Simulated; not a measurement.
# A breaking trace: apex to apex contact, between Cu (111) faces with pyramids, part 2 of 2

Wanted: the geometry, energy and conductance at each step of a pull.

DFT PBE, plane waves, PAW; relaxation of a junction, electrodes held but for their tips (the session's first sound run).

So far, conductance of the junction (G₀): step 3 (transmission between the leads, displacement -1 Å) 1.01; step 5 (displacement -0.7 Å) 1.00; step 7 (displacement -0.4 Å) 1.00.

## 9. Transmission between the leads, displacement -0.1 Å

This step: DFT PBE, plane waves, PAW; transmission of a junction between electrodes.

The input, input.yaml:

```yaml
crystal:
  lattice:
    - [7.7003928471, 0.0, 0.0]
    - [3.8501964236, 6.6687358247, 0.0]
    - [0.0, 0.0, 20.7787417418]
  atoms:
    - { symbol: Cu, position: [0.722222222, 0.722222222, -2.0e-10] }
    - { symbol: Cu, position: [0.722222222, 0.055555556, -2.0e-10] }
    - { symbol: Cu, position: [0.722222222, 0.388888889, -2.0e-10] }
    - { symbol: Cu, position: [0.055555556, 0.722222222, -2.0e-10] }
    - { symbol: Cu, position: [0.0555555557, 0.0555555557, -2.0e-10] }
    - { symbol: Cu, position: [0.0555555557, 0.3888888887, -2.0e-10] }
    - { symbol: Cu, position: [0.388888889, 0.722222222, -2.0e-10] }
    - { symbol: Cu, position: [0.3888888887, 0.0555555557, -2.0e-10] }
[... 50 atom lines left out ...]
    - { symbol: Cu, position: [0.944444444, 0.277777778, 0.8991381918] }
    - { symbol: Cu, position: [0.277777778, 0.611111111, 0.8991381918] }
    - { symbol: Cu, position: [0.277777778, 0.944444444, 0.8991381918] }
    - { symbol: Cu, position: [0.277777778, 0.277777778, 0.8991381918] }
kpoints:
  mp_grid: { grid: [4, 4, 1] }
scf:
  occupations: { method: fermi_dirac, width: 0.1 }
hamiltonian:
  xc: pbe
output:
  transmission:
    leads: [[53, 0]]
    e_range: [-0.28, 0.28]
    de: 0.035
    kmesh: [4, 4]
  write_potential: true
  write_density: true
  volumetric_format: npy
```

Started as:

```console
$ dft run input.yaml --threads 8 --pin off --max-ram 20480MiB --backend cpu --events-out ev --progress --plain --runs-dir out
```

Run time: 9.5 min. Hardware: 8 threads of Intel Xeon at 2.70GHz, shared host; peak memory 11 GiB; 61 min of CPU time.

The conductance is 0.986 G₀. The conductance is 0.98 times that of the last run that gave one. The lead's Hamiltonian steps by 27.2 meV, which the program calls too much for a lead. The largest term of the program's error estimate is 10 %, from the k-mesh.

## 10. Relaxation of the scattering region, displacement 0.3 Å

This step: DFT PBE, plane waves, PAW; relaxation of a junction, electrodes held but for their tips.

The electrodes are moved to a displacement of 0.3 Å, starting from the last relaxed geometry, with the added length put in thirds behind each tip atom and into one gap between the tips; the free atoms then relax.

The cell differs from the one that the last finished run ended in (c 20.779 → 21.179 Å).

The input, input.yaml:

```yaml
crystal:
  lattice:
    - [7.7003928471, 0.0, 0.0]
    - [3.8501964236, 6.6687358247, 0.0]
    - [0.0, 0.0, 21.1787417418]
  atoms:
    - { symbol: Cu, position: [0.722222222, 0.722222222, 0.0] }
    - { symbol: Cu, position: [0.722222222, 0.055555556, 0.0] }
    - { symbol: Cu, position: [0.722222222, 0.388888889, 0.0] }
    - { symbol: Cu, position: [0.055555556, 0.722222222, 0.0] }
    - { symbol: Cu, position: [0.055555556, 0.055555556, 0.0] }
    - { symbol: Cu, position: [0.055555556, 0.388888889, 0.0] }
    - { symbol: Cu, position: [0.388888889, 0.722222222, 0.0] }
    - { symbol: Cu, position: [0.388888889, 0.055555556, 0.0] }
[... 50 atom lines left out ...]
    - { symbol: Cu, position: [0.944444444, 0.277777778, 0.901043155] }
    - { symbol: Cu, position: [0.277777778, 0.611111111, 0.901043155] }
    - { symbol: Cu, position: [0.277777778, 0.944444444, 0.901043155] }
    - { symbol: Cu, position: [0.277777778, 0.277777778, 0.901043155] }
kpoints:
  mp_grid: { grid: [2, 2, 1] }
scf:
  occupations: { method: fermi_dirac, width: 0.1 }
hamiltonian:
  xc: pbe
relax:
  constraints:
    - { sites: [0, 1, 2, 3, 4, 5, 6, 7, 8, 9, 10, 11, 12, 13, 14, 15, 16, 17, 18, 19, 20, 21, 22, 23, 24, 25, 26, 35, 36, 37, 38, 39, 40, 41, 42, 43, 44, 45, 46, 47, 48, 49, 50, 51, 52, 53, 54, 55, 56, 57, 58, 59, 60, 61] }
  f_tol: 0.06
  max_steps: 35
basis:
  ecutwfc: "350 eV"
```

It took 49 s on 8 threads; peak memory 4.7 GiB.

The largest force component on a free atom ends at 0.011 eV/Å, under the limit of 0.06. 

## 11. The open system, displacement 0.3 Å

This step: DFT PBE, plane waves, PAW; transmission of a junction between electrodes.

The input, input.yaml:

```yaml
crystal:
  lattice:
    - [7.7003928471, 0.0, 0.0]
    - [3.8501964236, 6.6687358247, 0.0]
    - [0.0, 0.0, 21.1787417418]
  atoms:
    - { symbol: Cu, position: [0.722222222, 0.722222222, 0.0] }
    - { symbol: Cu, position: [0.722222222, 0.055555556, 0.0] }
    - { symbol: Cu, position: [0.722222222, 0.388888889, 0.0] }
    - { symbol: Cu, position: [0.055555556, 0.722222222, 0.0] }
    - { symbol: Cu, position: [0.0555555557, 0.0555555557, 0.0] }
    - { symbol: Cu, position: [0.0555555557, 0.3888888887, 0.0] }
    - { symbol: Cu, position: [0.388888889, 0.722222222, 0.0] }
    - { symbol: Cu, position: [0.3888888887, 0.0555555557, 0.0] }
[... 50 atom lines left out ...]
    - { symbol: Cu, position: [0.944444444, 0.277777778, 0.901043155] }
    - { symbol: Cu, position: [0.277777778, 0.611111111, 0.901043155] }
    - { symbol: Cu, position: [0.277777778, 0.944444444, 0.901043155] }
    - { symbol: Cu, position: [0.277777778, 0.277777778, 0.901043155] }
kpoints:
  mp_grid: { grid: [4, 4, 1] }
scf:
  occupations: { method: fermi_dirac, width: 0.1 }
hamiltonian:
  xc: pbe
output:
  transmission:
    leads: [[53, 0]]
    e_range: [-0.28, 0.28]
    de: 0.035
    kmesh: [4, 4]
  write_potential: true
  write_density: true
  volumetric_format: npy
```

The job ended after 9.7 min (8 threads; peak memory 12 GiB).

Table of transmission, one spin by energy, zero at the Fermi level:

```
energy (eV)  transmission, one spin
     -0.280                   0.946
     -0.245                   0.935
     -0.210                   0.917
     -0.175                   0.884
     -0.140                   0.795
     -0.105                   0.796
     -0.070                   0.966
     -0.035                   0.972
      0.000                   0.948
      0.035                   0.889
      0.070                   0.868
      0.105                   0.854
      0.140                   0.847
      0.175                   0.843
      0.210                   0.842
      0.245                   0.843
      0.280                   0.850
```

The conductance is 0.920 G₀. The conductance is 0.93 times that of the last run that gave one. The lead's Hamiltonian steps by 27.6 meV, which the program calls too much for a lead. The largest term of the program's error estimate is 17 %, from the steps of its leads' Hamiltonians or their offsets.

## 12. Relaxation of the scattering region, displacement 0.7 Å

This step: DFT PBE, plane waves, PAW; relaxation of a junction, electrodes held but for their tips.

The electrodes are moved to a displacement of 0.7 Å, starting from the last relaxed geometry, with the added length put in thirds behind each tip atom and into one gap between the tips; the free atoms then relax.

The cell differs from the one that the last finished run ended in (c 21.179 → 21.579 Å).

The input, input.yaml:

```yaml
crystal:
  lattice:
    - [7.7003928471, 0.0, 0.0]
    - [3.8501964236, 6.6687358247, 0.0]
    - [0.0, 0.0, 21.5787417418]
  atoms:
    - { symbol: Cu, position: [0.722222222, 0.722222222, 0.0] }
    - { symbol: Cu, position: [0.722222222, 0.055555556, 0.0] }
    - { symbol: Cu, position: [0.722222222, 0.388888889, 0.0] }
    - { symbol: Cu, position: [0.055555556, 0.722222222, 0.0] }
    - { symbol: Cu, position: [0.055555556, 0.055555556, 0.0] }
    - { symbol: Cu, position: [0.055555556, 0.388888889, 0.0] }
    - { symbol: Cu, position: [0.388888889, 0.722222222, 0.0] }
    - { symbol: Cu, position: [0.388888889, 0.055555556, 0.0] }
[... 50 atom lines left out ...]
    - { symbol: Cu, position: [0.944444444, 0.277777778, 0.902877494] }
    - { symbol: Cu, position: [0.277777778, 0.611111111, 0.902877494] }
    - { symbol: Cu, position: [0.277777778, 0.944444444, 0.902877494] }
    - { symbol: Cu, position: [0.277777778, 0.277777778, 0.902877494] }
kpoints:
  mp_grid: { grid: [2, 2, 1] }
scf:
  occupations: { method: fermi_dirac, width: 0.1 }
hamiltonian:
  xc: pbe
relax:
  constraints:
    - { sites: [0, 1, 2, 3, 4, 5, 6, 7, 8, 9, 10, 11, 12, 13, 14, 15, 16, 17, 18, 19, 20, 21, 22, 23, 24, 25, 26, 35, 36, 37, 38, 39, 40, 41, 42, 43, 44, 45, 46, 47, 48, 49, 50, 51, 52, 53, 54, 55, 56, 57, 58, 59, 60, 61] }
  f_tol: 0.06
  max_steps: 35
basis:
  ecutwfc: "350 eV"
```

Elapsed: 63 s, on 8 threads; peak memory 4.7 GiB; 7.1 min of CPU time.

The largest force component on a free atom ends at 0.031 eV/Å, under the limit of 0.06. 

## 13. The series together

Times are for 8 threads of Intel Xeon at 2.70GHz, shared host. Results by setting:

| no. | displacement (Å) | energy at zero smearing less the lowest (eV) | time | memory (GiB) |
| --- | --- | --- | --- | --- |
| 1 | -1 | 0.4663 | 69 s | 4.7 |
| 2 | -0.7 | 0.1645 | 53 s | 4.7 |
| 3 | -0.4 | 0.02679 | 64 s | 4.7 |
| 4 | -0.1 | 0 | 53 s | 4.6 |
| 5 | 0.3 | 0.2145 | 49 s | 4.7 |
| 6 | 0.7 | 0.5020 | 63 s | 4.7 |

## 14. Transmission, displacement 0.7 Å

This step: DFT PBE, plane waves, PAW; transmission of a junction between electrodes.

The input, input.yaml:

```yaml
crystal:
  lattice:
    - [7.7003928471, 0.0, 0.0]
    - [3.8501964236, 6.6687358247, 0.0]
    - [0.0, 0.0, 21.5787417418]
  atoms:
    - { symbol: Cu, position: [0.722222222, 0.722222222, 1.0e-10] }
    - { symbol: Cu, position: [0.722222222, 0.055555556, 1.0e-10] }
    - { symbol: Cu, position: [0.722222222, 0.388888889, 1.0e-10] }
    - { symbol: Cu, position: [0.055555556, 0.722222222, 1.0e-10] }
    - { symbol: Cu, position: [0.0555555557, 0.0555555557, 1.0e-10] }
    - { symbol: Cu, position: [0.0555555557, 0.3888888887, 1.0e-10] }
    - { symbol: Cu, position: [0.388888889, 0.722222222, 1.0e-10] }
    - { symbol: Cu, position: [0.3888888887, 0.0555555557, 1.0e-10] }
[... 50 atom lines left out ...]
    - { symbol: Cu, position: [0.944444444, 0.277777778, 0.9028774941] }
    - { symbol: Cu, position: [0.277777778, 0.611111111, 0.9028774941] }
    - { symbol: Cu, position: [0.277777778, 0.944444444, 0.9028774941] }
    - { symbol: Cu, position: [0.277777778, 0.277777778, 0.9028774941] }
kpoints:
  mp_grid: { grid: [4, 4, 1] }
scf:
  occupations: { method: fermi_dirac, width: 0.1 }
hamiltonian:
  xc: pbe
output:
  transmission:
    leads: [[53, 0]]
    e_range: [-0.28, 0.28]
    de: 0.035
    kmesh: [4, 4]
  write_potential: true
  write_density: true
  volumetric_format: npy
```

It took 10 min on 8 threads; peak memory 12 GiB; 65 min of CPU time.

The conductance is 0.794 G₀. The conductance is 0.86 times that of the last run that gave one. The lead's Hamiltonian steps by 28.6 meV, which the program calls too much for a lead. The largest term of the program's error estimate is 18 %, from the steps of its leads' Hamiltonians or their offsets.

## 15. Side by side

Times are for 8 threads of Intel Xeon at 2.70GHz, shared host. The series side by side:

| no. | displacement (Å) | conductance at 300 K (G₀) | time | memory (GiB) |
| --- | --- | --- | --- | --- |
| 1 | -1 | 1.010 | 10 min | 11 |
| 2 | -0.7 | 1.004 | 9.1 min | 11 |
| 3 | -0.4 | 1.005 | 9.8 min | 11 |
| 4 | -0.1 | 0.9859 | 9.5 min | 11 |
| 5 | 0.3 | 0.9205 | 9.7 min | 12 |
| 6 | 0.7 | 0.7942 | 10 min | 12 |

The runs together. Transmission against energy, zero at the Fermi level:

```
energy (eV)     -1   -0.7   -0.4   -0.1    0.3    0.7
     -0.280   1.07   1.03   1.00  0.974  0.946  0.898
     -0.245   1.06   1.02  0.986  0.958  0.935  0.903
     -0.210   1.05   1.00  0.965  0.936  0.917  0.894
     -0.175   1.02  0.970  0.928  0.899  0.884  0.876
     -0.140  0.953  0.892  0.844  0.813  0.795  0.798
     -0.105  0.835  0.789  0.761  0.757  0.796  0.893
     -0.070  0.875  0.845  0.851  0.894  0.966  0.905
     -0.035  0.940  0.935  0.967   1.00  0.972  0.825
      0.000   1.01   1.02   1.03   1.02  0.948  0.680
      0.035   1.08   1.08   1.05   1.01  0.889  0.758
      0.070   1.13   1.11   1.05  0.973  0.868  0.751
      0.105   1.17   1.11   1.04  0.955  0.854  0.745
      0.140   1.20   1.12   1.03  0.943  0.847  0.745
      0.175   1.21   1.12   1.02  0.936  0.843  0.746
      0.210   1.23   1.12   1.02  0.932  0.842  0.748
      0.245   1.24   1.12   1.02  0.930  0.843  0.752
      0.280   1.25   1.12   1.02  0.933  0.850  0.742
```

## 16. What came out

| Quantity | Value |
| --- | --- |
| conductance at -1.0 Å | 1.01 G₀ |
| conductance at -0.7 Å | 1.00 G₀ |
| conductance at -0.4 Å | 1.00 G₀ |
| conductance at -0.1 Å | 0.986 G₀ |
| conductance at 0.3 Å | 0.920 G₀ |
| conductance at 0.7 Å | 0.794 G₀ |
| largest mean force between two steps, from the relaxed energies | 1.15 nN |

What this shows: Along the trace the conductance goes from 1.01 G₀ to 0.794 G₀. The mean force, from the relaxations' energies at zero smearing, peaks at 1.15 nN between 0.3 and 0.7 Å, and it has not fallen to half of that by the last step, so the contact still bears load. Only 8 atoms are free, and every relaxation keeps 12 symmetry operations or more, which bars some slips and sideways moves. On the relaxations' thin mesh such forces are good to some tenths of a nN. Each step is relaxed from the one before without thermal motion; a real trace also samples thermal rearrangements. Transport is coherent and elastic here: the atoms are frozen, so scattering by vibrations plays no part. The free region is short: held atoms still bear up to 0.5 eV/Å after a relaxation. In 6 runs the program finds the step of the lead's Hamiltonian too large, so longer leads may change the transmission. One term of the program's error estimate for a conductance, of a junction or of the perfect wire, reaches 37 % in this session.

[Logs are printed without paths, hosts, clocks, repeated set-up lines and the standing remarks that a program may print on its own settings, such as how far it seeks lower states.]

[Hosts, paths, dates, database ids (printed as entryN), source tags and the programs' standing remarks are cut or masked in the printed files.]
